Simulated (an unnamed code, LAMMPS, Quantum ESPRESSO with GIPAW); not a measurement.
# Melt-quench, DFT and GIPAW on a model fluorophosphate glass

Which local units give which NMR lines? A small periodic model is made and every site computed. The system is a fluorophosphate glass of 30 atoms, P4AlCa4F11O10.

## 1. Melt and quench

A disordered network takes many picoseconds of dynamics to form, which is cheap only with a classical potential.

2 P2O5, 1 AlF3 and 4 CaF2 are placed at random in a cube, melted at 2600 K and cooled at 100 K/ps under a pair potential with partial charges, then annealed from 600 K and put through a short minimisation. The parameters are a working set for making starting structures, not a validated force field for this composition.

glass.data reads:

```
glass

30 atoms
5 atom types

0 7.4410 xlo xhi
0 7.4410 ylo yhi
0 7.4410 zlo zhi

Masses

1 30.974 # P
2 26.982 # Al
3 40.078 # Ca
4 18.998 # F
5 15.999 # O

Atoms # charge

1 1 3.0000 7.0221 2.3861 1.2525
2 1 3.0000 5.8513 1.3124 5.0000
3 1 3.0000 3.6429 4.7812 6.0293
4 1 3.0000 2.2808 5.5665 3.9986
5 2 1.8000 0.5200 1.9724 3.5746
6 3 1.2000 6.2824 6.0140 5.7337
7 3 1.2000 3.0762 2.7805 3.7154
8 3 1.2000 5.5405 2.2698 7.0430
9 3 1.2000 4.7361 6.0920 1.4919
10 4 -0.6000 4.5087 4.6106 3.7849
11 4 -0.6000 3.0471 0.4819 4.4538
12 4 -0.6000 6.4622 4.0507 7.0370
13 4 -0.6000 4.5616 1.2171 2.6939
14 4 -0.6000 6.0121 2.9881 2.9323
15 4 -0.6000 1.8819 1.8373 1.4144
16 4 -0.6000 5.9561 0.1242 1.9718
17 4 -0.6000 6.0971 4.7094 1.6938
18 4 -0.6000 3.1899 3.5851 1.7776
19 4 -0.6000 3.8832 7.0034 6.6442
20 4 -0.6000 3.0529 5.5434 1.2796
21 5 -1.2000 7.3969 6.1880 3.8128
22 5 -1.2000 1.1916 6.2739 0.3454
23 5 -1.2000 0.8603 4.2573 3.5291
24 5 -1.2000 6.0068 3.4888 4.8209
[... 3 lines left out ...]
28 5 -1.2000 1.8182 2.6747 6.5979
29 5 -1.2000 0.9583 0.6512 7.1501
30 5 -1.2000 3.2989 6.9608 2.3677
```

in.glass reads:

```
units metal
atom_style charge
boundary p p p
read_data glass.data
pair_style hybrid/overlay coul/dsf 0.25 8.0 pedone 5.5
pair_coeff * * coul/dsf
pair_coeff 1 1 pedone 0 1 1 20 # P-P
pair_coeff 1 2 pedone 0 1 1 20 # P-Al
pair_coeff 1 3 pedone 0 1 1 20 # P-Ca
pair_coeff 1 4 pedone 0.665061 2.585833 1.72079 1 # P-F
pair_coeff 1 5 pedone 0.831326 2.585833 1.80079 1 # P-O
pair_coeff 2 2 pedone 0 1 1 20 # Al-Al
pair_coeff 2 3 pedone 0 1 1 20 # Al-Ca
pair_coeff 2 4 pedone 0.289265 1.900442 2.084818 0.9 # Al-F
pair_coeff 2 5 pedone 0.361581 1.900442 2.164818 0.9 # Al-O
pair_coeff 3 3 pedone 0 1 1 20 # Ca-Ca
pair_coeff 3 4 pedone 0.0241688 2.241334 2.843245 5 # Ca-F
pair_coeff 3 5 pedone 0.030211 2.241334 2.923245 5 # Ca-O
pair_coeff 4 4 pedone 0.042395 1.379316 3.404836 22 # F-F
pair_coeff 4 5 pedone 0.042395 1.379316 3.51014 22 # F-O
pair_coeff 5 5 pedone 0.042395 1.379316 3.618701 22 # O-O
neigh_modify every 1 delay 0 check yes one 4000
minimize 1e-6 1e-6 300 3000
reset_timestep 0
timestep 0.001
velocity all create 2600 6092 mom yes rot yes
thermo_style custom step temp pe press vol density
thermo 5000
fix 1 all nvt temp 2600 2600 0.1
run 20000
unfix 1
timestep 0.002
thermo 958
dump 1 all custom 2300 quench.dump id type xs ys zs
dump_modify 1 sort id
fix 2 all nvt temp 2600 300 0.1
run 11500
unfix 2
undump 1
thermo 2500
fix 3 all npt temp 600 300 0.1 iso 1.0 1.0 1.0
run 15000
unfix 3
fix 4 all box/relax iso 0.0
minimize 1e-10 1e-8 2000 20000
write_dump all custom final.dump id type xs ys zs modify sort id
```

Run with:

```
$ lmp -in in.glass -log none -nocite
```

Numbers of over 12 decimals in the logs are rounded to 6 here.

Log:

```text
LAMMPS
  orthogonal box = (0 0 0) to (7.441 7.441 7.441)
  30 atoms
   Step          Temp          E_pair         E_mol          TotEng         Press
         0   0             -155.93503      0             -155.93503      277943.4
        91   0             -379.99821      0             -379.99821      10831.84
91 steps with 30 atoms
Minimization stats:
  Stopping criterion = energy tolerance
  Energy initial, next-to-last, final =
      -155.93503359013  -379.998095829946   -379.99820812974
   Step          Temp          PotEng         Press          Volume        Density
         0   2600          -379.99821      36099.275      411.99687      2.741353
      5000   1969.3435     -373.54353      66884.914      411.99687      2.741353
     10000   2327.4223     -371.99808      54584.83       411.99687      2.741353
     15000   2359.3112     -373.36332      15821.481      411.99687      2.741353
     20000   1969.9957     -377.12336      44038.608      411.99687      2.741353
20000 steps with 30 atoms
   Step          Temp          PotEng         Press          Volume        Density
     20000   1969.9957     -377.12336      44038.608      411.99687      2.741353
     20118   2522.7529     -374.17351      59698.334      411.99687      2.741353
     21076   2604.737      -376.00552      41605.374      411.99687      2.741353
     22034   2393.8264     -377.45401      62515.81       411.99687      2.741353
     22992   1914.2131     -378.87144      52815.954      411.99687      2.741353
     23950   1777.6351     -380.83626      24236.658      411.99687      2.741353
     24908   1437.6204     -380.14897      9173.802       411.99687      2.741353
     25866   1353.1301     -380.93532      37407.046      411.99687      2.741353
     26824   1421.7624     -381.07207      32573.311      411.99687      2.741353
     27782   1245.7876     -382.71357      12856.355      411.99687      2.741353
     28740   899.52492     -384.28956      13385.683      411.99687      2.741353
     29698   562.74284     -383.98172      27614.548      411.99687      2.741353
     30656   416.33521     -384.90934      11404.409      411.99687      2.741353
     31500   252.66942     -385.44864      10797.228      411.99687      2.741353
11500 steps with 30 atoms
   Step          Temp          PotEng         Press          Volume        Density
     31500   252.66942     -385.44864      10797.228      411.99687      2.741353
     32500   506.24793     -384.53173      12360.272      410.28959      2.7527601
     35000   618.79396     -385.14995     -1089.5051      418.7943       2.6968582
     37500   489.22402     -385.2068      -14844.996      413.34613      2.7324045
     40000   379.00382     -385.15239      29283.857      408.75758      2.7630774
     42500   384.56824     -385.35656      5605.1064      421.11211      2.6820146
     45000   298.62286     -385.35792     -16383.767      418.75987      2.6970799
     46500   293.49458     -385.83536     -7189.2524      412.93414      2.7351307
15000 steps with 30 atoms
WARNING: Energy due to 1 extra global DOFs will be included in minimizer energies
   Step          Temp          PotEng         Press          Volume        Density
     46500   293.49458     -385.83536     -7189.2524      412.93414      2.7351307
     46579   293.49458     -386.45164      2842.0852      409.42864      2.7585486
79 steps with 30 atoms
Minimization stats:
  Stopping criterion = linesearch alpha is zero
  Energy initial, next-to-last, final =
      -385.83536190127  -386.451644448928  -386.451644448928
```

## 2. Relaxing the model

NMR parameters follow bond lengths and angles closely, so the start is relaxed by DFT first. Cell and atoms are free.

This step: DFT, PBE, plane waves, PAW, scalar-relativistic, relaxation; PAW set soft_1 (unnamed code).

input.yaml reads:

```yaml
crystal:
  lattice:
    - [7.4255063575, 0.0, 0.0]
    - [0.0, 7.4255063575, 0.0]
    - [0.0, 0.0, 7.4255063575]
  atoms:
    - { symbol: P, position: [0.710187, 0.663833, 0.745715] }
    - { symbol: P, position: [0.351451, 0.822049, 0.589776] }
    - { symbol: P, position: [0.179536, 0.172757, 0.738407] }
    - { symbol: P, position: [0.053504, 0.530538, 0.550398] }
    - { symbol: Al, position: [0.568066, 0.272954, 0.802959] }
    - { symbol: Ca, position: [0.596768, 0.909879, 0.121012] }
    - { symbol: Ca, position: [0.557499, 0.403294, 0.240097] }
    - { symbol: Ca, position: [0.030855, 0.227859, 0.176507] }
    - { symbol: Ca, position: [0.070229, 0.717966, 0.092075] }
    - { symbol: F, position: [0.02908, 0.936438, 0.292923] }
    - { symbol: F, position: [0.396452, 0.837067, 0.388313] }
    - { symbol: F, position: [0.337605, 0.177514, 0.242306] }
    - { symbol: F, position: [0.977677, 0.457412, 0.962072] }
    - { symbol: F, position: [0.674383, 0.192932, 0.021322] }
    - { symbol: F, position: [0.7822, 0.263095, 0.373897] }
    - { symbol: F, position: [0.654879, 0.108103, 0.674871] }
    - { symbol: F, position: [0.458705, 0.408902, 0.531003] }
    - { symbol: F, position: [0.711022, 0.670623, 0.265654] }
    - { symbol: F, position: [0.357658, 0.557145, 0.092563] }
    - { symbol: F, position: [0.350146, 0.858752, 0.931151] }
    - { symbol: O, position: [0.199903, 0.678459, 0.605242] }
    - { symbol: O, position: [0.047615, 0.092536, 0.864578] }
    - { symbol: O, position: [0.873312, 0.610797, 0.621566] }
    - { symbol: O, position: [0.537426, 0.753955, 0.656509] }
    - { symbol: O, position: [0.100315, 0.338196, 0.628683] }
    - { symbol: O, position: [0.343549, 0.246018, 0.835343] }
    - { symbol: O, position: [0.268838, 0.009084, 0.630352] }
    - { symbol: O, position: [0.642609, 0.484242, 0.812523] }
    - { symbol: O, position: [0.780737, 0.782554, 0.891445] }
    - { symbol: O, position: [0.063649, 0.518693, 0.351161] }
  symmetry: { detect: false }
kpoints:
  mp_grid: { grid: [2, 2, 2] }
scf:
  occupations: { method: fermi_dirac, width: 0.05 }
hamiltonian:
  xc: pbe
  pseudopotentials: { kind: paw, paw: { folder: soft_1 } }
output:
  forces: true
  stress: true
relax:
  f_tol: 0.04
  max_steps: 100
  escape_saddle: false
  cell: { stress_tol: 0.4, fix: [] }
```

Run with:

```
$ dft run input.yaml --threads 8 --pin off --max-ram 16384MiB --backend cpu --events-out ev --progress --plain --runs-dir out
```

Log:

```text
Engine: dft, x86_64-unknown-linux-gnu
Pseudopotentials: kind: paw
Pseudopotential: P, paw, valence charge 5, recommended cutoff 420 eV (normal), soft_1/P.paw
Pseudopotential: Al, paw, valence charge 3, recommended cutoff 420 eV (normal), soft_1/Al.paw
Pseudopotential: Ca, paw, valence charge 10, recommended cutoff 420 eV (normal), soft_1/Ca.paw
Pseudopotential: F, paw, valence charge 7, recommended cutoff 420 eV (normal), soft_1/F.paw
Pseudopotential: O, paw, valence charge 6, recommended cutoff 420 eV (normal), soft_1/O.paw
Functional definition: PBE
  parameter kappa = 0.804
  parameter beta = 0.066725
  exchange = pbe_x(kappa = kappa, mu = beta*pi^2/3)
  correlation = pbe_c(beta = beta)
Crystal: 30 atoms, lattice volume = 409.429 Å³
Basis set: ecut = 420 eV, 8025 PW (Γ), exchange–correlation on 100×100×100 points (8 copies of the dense FFT grid, shifted against one another)
Bands: 130, of which v1, the nominal top of the filled ones, is band 100 counted from 1 (99 counted from 0)
Symmetry: 1 space group operations
k-points: 8
Non-local potential: P, projectors of the file, l = 0: 2, l = 1: 2, l = 2: 1
Non-local potential: Al, projectors of the file, l = 0: 2, l = 1: 2, l = 2: 1
Non-local potential: Ca, projectors of the file, l = 0: 3, l = 1: 2, l = 2: 2
Non-local potential: F, projectors of the file, l = 0: 2, l = 1: 2, l = 2: 1
Non-local potential: O, projectors of the file, l = 0: 2, l = 1: 2, l = 2: 1
PAW form: soft (Blöchl's): semilocal exchange-correlation on the pseudo side does not see the compensation charge
PAW one-centre angular grid: P, 110 points (default); XC on 64 Gauss nodes
PAW one-centre angular grid: Al, 110 points (default); XC on 64 Gauss nodes
PAW one-centre angular grid: Ca, 110 points (default); XC on 64 Gauss nodes
PAW one-centre angular grid: F, 110 points (default); XC on 64 Gauss nodes
PAW one-centre angular grid: O, 110 points (default); XC on 64 Gauss nodes
Initial density: superposition of atomic densities (chi_scale 0.1, normalization cell, long waves kept (reshape's long-wave potential 0.51 eV rms))
Initial wavefunctions: pseudopotential atomic-orbital guess
Functional: x = pbe(κ = 0.804, μ = 0.219515), c = pbe(β = 0.066725)
SCF iter   1: F=—  HF=-25452.735369 eV  |F-HF|=—  |Δ(HF+E_count)|=         —  Δρ=1.76e-1  dr2=1.91e2  ethr=3.10e-3  ⟨swp⟩=10.5  Hψ=6536  notcnv=0  defer=62
preconditioner: auto → LDOS  [metal: Δε(μ)=0.035 eV  Ē_g=11.472 eV  σ=0.050 eV  W_gap=0.17  n_scr=92 (ndim 8)  ℏωp=23.4 eV  f_vac=0.038  D(μ)=18.21/eV (n_scr^D=170)  β→1.0]
SCF iter   2: F=—  HF=-25444.554407 eV  |F-HF|=—  |Δ(HF+E_count)|=    8.18e0  Δρ=1.85e-1  dr2=1.31e2  ethr=3.10e-3  ⟨swp⟩=7.8  Hψ=3822  notcnv=0  defer=72
SCF iter   3: F=—  HF=-25421.998471 eV  |F-HF|=—  |Δ(HF+E_count)|=    2.26e1  Δρ=7.10e-2  dr2=1.48e1  ethr=3.10e-3  ⟨swp⟩=6.6  Hψ=2601  notcnv=0  defer=166
SCF iter   4: F=—  HF=-25419.926684 eV  |F-HF|=—  |Δ(HF+E_count)|=    2.07e0  Δρ=4.05e-2  dr2=5.09e0  ethr=3.10e-3  ⟨swp⟩=4.4  Hψ=2127  notcnv=0  defer=199
SCF iter   5: F=—  HF=-25418.815894 eV  |F-HF|=—  |Δ(HF+E_count)|=    1.11e0  Δρ=1.24e-2  dr2=4.44e-1  ethr=2.55e-3  ⟨swp⟩=4.4  Hψ=2027  notcnv=0  defer=184
SCF iter   6: F=—  HF=-25418.857184 eV  |F-HF|=—  |Δ(HF+E_count)|=   4.13e-2  Δρ=7.38e-3  dr2=1.66e-1  ethr=2.22e-4  ⟨swp⟩=4.0  Hψ=2297  notcnv=0  defer=201
SCF iter   7: F=—  HF=-25418.844888 eV  |F-HF|=—  |Δ(HF+E_count)|=   1.23e-2  Δρ=2.09e-3  dr2=1.21e-2  ethr=8.32e-5  ⟨swp⟩=3.0  Hψ=1828  notcnv=0  defer=201
SCF iter   8: F=—  HF=-25418.849153 eV  |F-HF|=—  |Δ(HF+E_count)|=   4.27e-3  Δρ=1.20e-3  dr2=3.82e-3  ethr=6.05e-6  ⟨swp⟩=3.0  Hψ=2050  notcnv=0  defer=201
SCF iter   9: F=—  HF=-25418.849156 eV  |F-HF|=—  |Δ(HF+E_count)|=   2.71e-6  Δρ=3.53e-4  dr2=3.20e-4  ethr=1.91e-6  ⟨swp⟩=2.8  Hψ=1608  notcnv=0  defer=201
[...]
SCF converged after 4 iterations
Free energy (F): -25425.069813 eV
Harris-Foulkes:  -25425.069813 eV  (|F-HF|=2.17e-9)
Internal energy: -25425.069813 eV  (E = F + TS)
E sigma→0 (E₀):  -25425.069813 eV
Fermi energy:    4.881679 eV
--- Per-component energies (eV) ---
  E_band       = -1458.737403
  E_kinetic    = 5237.293332
  E_local      = -15370.544973  (includes V_loc(G=0)·N_el)
  E_nonlocal   = 1966.364160
  E_hartree    = 5599.874028
  E_xc         = -2418.529145
  E_vxc        = -2927.155455  (∫ρ·V_xc dr)
  E_paw        = -10049.378510  (= ΣΔE_a)
  E_vpaw       = -1564.458485  (= ΣTr[D̂ρ^β])
  E_aug_tail   = 0.015534  (compensation charges beyond the density's cutoff)
  E_ewald      = -10390.164238
  E_smearing   = -0.000000  (= −TS)
  E_closure    = -0.000000  (closes the sum)
  Σ components = -25425.069813   (vs F -25425.069813, Δ=0.00e0)
--- Forces (eV/Å), atoms counted from 1 ---
  atom   1  P      0.01601718     0.01129605     0.01330645
  atom   2  P      0.01061013    -0.01574421    -0.02228217
  atom   3  P     -0.02266075     0.00522830    -0.01366635
  atom   4  P     -0.01926751     0.01959843    -0.03810533
  atom   5  Al    -0.00050960     0.01467303    -0.01458504
  atom   6  Ca    -0.00443953    -0.00050723     0.00340454
  atom   7  Ca     0.02240469    -0.00184221     0.00291910
  atom   8  Ca     0.00268406    -0.02202795    -0.01706620
  atom   9  Ca    -0.00710402     0.00409207     0.01512952
  atom  10  F     -0.00993551     0.00286927    -0.00004995
  atom  11  F     -0.00343513     0.00535592    -0.00244503
  atom  12  F     -0.00225976     0.00612780     0.00282459
  atom  13  F     -0.00162843     0.01433069     0.00990058
  atom  14  F      0.00064800     0.00137602     0.00702668
[...]
atom  26  O      0.01662161    -0.01598312     0.02177079
  atom  27  O     -0.00556958     0.00820715     0.00113503
  atom  28  O     -0.00594780     0.00456868    -0.01593902
  atom  29  O     -0.00941230    -0.00670855    -0.00391848
  atom  30  O      0.00425002    -0.00419554     0.00567484
  max |Σ_I F_I| component: 6.43e-6 eV/Å
--- Stress (GPa, compression-positive) ---
       -0.041094       0.003935       0.028498
        0.003935      -0.005416       0.037209
        0.028500       0.037211       0.014855
  P = ⅓ Tr σ = -0.0106 GPa (-0.106 kbar)
--- Relaxed structure (38 steps of the walk, 35 accepted, 3 SCFs on fresh bases) ---
  F+E_penalty+E_count = -25425.06981253 eV   max|allowed force component| = 3.811e-2 eV/Å   (the final SCF, on the basis selected at the relaxed cell)
  cell:  # Å, volume = 414.3865 Å³
    - [6.959723, 0.309445, -0.263819]
    - [0.309445, 7.246719, 0.738761]
    - [-0.263819, 0.738761, 8.319723]
  atoms:
    - { symbol: P, position: [0.734386, 0.644415, 0.734836] }
    - { symbol: P, position: [0.314702, 0.793683, 0.658635] }
    - { symbol: P, position: [0.181109, 0.144193, 0.781672] }
    - { symbol: P, position: [0.053652, 0.516373, 0.562790] }
    - { symbol: Al, position: [0.614947, 0.243237, 0.731366] }
    - { symbol: Ca, position: [0.589048, 0.990826, 0.185156] }
    - { symbol: Ca, position: [0.470547, 0.483449, 0.250703] }
    - { symbol: Ca, position: [0.033773, 0.233236, 0.183350] }
    - { symbol: Ca, position: [0.015239, 0.762744, 0.091679] }
    - { symbol: F, position: [-0.076867, 0.958084, 0.252966] }
    - { symbol: F, position: [0.272672, 0.839258, 0.465105] }
    - { symbol: F, position: [0.353207, 0.181716, 0.262229] }
    - { symbol: F, position: [1.165218, 0.487767, 1.073504] }
    - { symbol: F, position: [0.690637, 0.096816, -0.069346] }
    - { symbol: F, position: [0.715309, 0.289386, 0.202706] }
    - { symbol: F, position: [0.734518, 0.099766, 0.624851] }
    - { symbol: F, position: [0.518425, 0.398254, 0.536777] }
    - { symbol: F, position: [0.714757, 0.687463, 0.185405] }
    - { symbol: F, position: [0.337268, 0.790715, 0.174160] }
    - { symbol: F, position: [0.355416, 0.753085, 0.854772] }
    - { symbol: O, position: [0.198101, 0.607277, 0.676464] }
    - { symbol: O, position: [0.091329, 0.076339, 0.935608] }
    - { symbol: O, position: [0.849487, 0.625341, 0.570344] }
    - { symbol: O, position: [0.542658, 0.767344, 0.634942] }
    - { symbol: O, position: [0.035945, 0.314738, 0.671181] }
    - { symbol: O, position: [0.373029, 0.219570, 0.794717] }
    - { symbol: O, position: [0.194169, -0.00510324, 0.659841] }
    - { symbol: O, position: [0.686158, 0.449607, 0.809234] }
    - { symbol: O, position: [0.846222, 0.744503, 0.840541] }
    - { symbol: O, position: [0.100796, 0.509564, 0.394235] }
```

Elapsed: 55 s, on 8 threads of AMD EPYC 9B45 (Zen 5), shared host; peak memory 2 GiB.

Relaxation path (22 of 41):

```csv
step,energy less that of the first step (eV),largest force component (eV/Å),pressure (GPa),volume (Å³)
1,0.0000,4.1766,-1.11,409.43
3,-3.0388,1.4320,0.98,409.27
5,-3.8778,0.6679,-0.56,420.24
7,-4.3628,1.4315,0.81,412.98
9,-4.7200,1.2701,0.10,417.55
11,-5.0521,0.4901,-0.15,418.35
12,-5.1382,0.5203,-0.05,417.85
14,-5.3380,0.2536,-0.14,417.70
16,-5.5454,0.3782,-0.34,412.97
18,-5.7573,0.3112,0.11,407.94
20,-5.8025,0.2578,0.21,407.11
22,-5.8714,0.1586,-0.28,404.24
24,-5.8897,0.1104,0.07,403.08
26,-5.8902,0.0670,-0.02,403.66
28*,-6.0945,0.0400,0.69,403.47
30,-6.1687,0.1310,-0.06,410.57
31,-6.1407,1.0739,0.19,411.26
33,-6.1749,0.0568,0.03,410.72
35,-6.1748,0.0400,-0.01,411.37
37,-6.2055,0.1514,0.21,412.44
39,-6.2130,0.0664,-0.02,414.15
41*,-6.2217,0.0381,-0.01,414.39
```

Relaxation steps marked * repeat the geometry before them on a plane-wave basis chosen anew for their cell, so energy and pressure can jump there. Other such steps can lie between the rows shown. Relaxation steps 26, 31, 37 were tried and not accepted.

```csv
cell as run,before,after,change
a (Å),7.426,6.972,-6.1 %
b (Å),7.426,7.291,-1.8 %
c (Å),7.426,8.357,+12.5 %
α (°),90.00,79.20,-12.0 %
β (°),90.00,93.74,+4.2 %
γ (°),90.00,85.26,-5.3 %
volume (Å³/atom),13.65,13.81,+1.2 %
```

The atoms that moved most (Å, as changes of fractional coordinates times the final cell):

```csv
atom,dx,dy,dz,length
F19,-0.091,1.747,0.857,1.948
F13,1.285,0.360,0.900,1.610
F15,-0.412,0.043,-1.387,1.448
F14,0.107,-0.758,-0.830,1.129
F11,-0.881,0.034,0.673,1.109
F20,0.024,-0.821,-0.715,1.089
Ca6,-0.046,0.632,0.595,0.869
Ca7,-0.583,0.562,0.170,0.827
```

The relaxed structure:

```xyz
30
Lattice="6.9597 0.3094 -0.2638 0.3094 7.2467 0.7388 -0.2638 0.7388 8.3197" Properties=species:S:1:pos:R:3 pbc="T T T"
P     5.1167    5.4400    6.3960
P     2.2621    6.3356    5.9830
P     1.0989    1.6784    6.5620
P     0.3847    4.1744    5.0496
Al    4.1622    2.4933    6.1022
Ca    4.3574    7.4993    2.1170
Ca    3.3583    3.8342    2.3188
Ca    0.2589    1.8361    1.6888
Ca    0.3179    5.5998    1.3222
F    -0.3052    7.1061    2.8327
F     2.0347    6.5098    4.4176
F     2.4453    1.6199    2.2227
F     7.9773    4.6883    8.9842
F     4.8549    0.8641   -0.6876
F     5.0144    2.4682    1.7115
F     4.9781    1.4119    5.0785
F     3.5897    3.4430    4.6233
F     5.1383    5.3400    1.8618
F     2.5460    5.9631    1.9441
F     2.4811    6.1989    7.5741
O     1.3882    4.9618    6.0244
O     0.4124    1.2727    7.8163
O     5.9552    5.2159    4.9830
O     3.8467    6.1977    5.7063
O     0.1705    2.7878    5.8071
O     2.4545    2.2937    6.6756
O     1.1757    0.5106    5.4347
O     4.7011    4.0683    6.8837
O     5.8981    6.2780    7.3198
O     0.7552    4.0151    3.6298
```

(Continued in part 2 of 3.)

[Banner, clock, file and message-heading lines were taken out of the pw.x and gipaw.x logs.]

[Logs are printed without paths, hosts, clocks, repeated set-up lines and the standing remarks that a program may print on its own settings, such as how far it seeks lower states.]

[Hosts, paths, dates, database ids (printed as entryN), source tags and the programs' standing remarks are cut or masked in the printed files.]

[Where a shifted k mesh is named, it is that of the shielding runs; field gradients and relaxations by the unnamed code can have run on the unshifted mesh.]

[This study's Quantum ESPRESSO runs used a patched development version (8.0dev).]
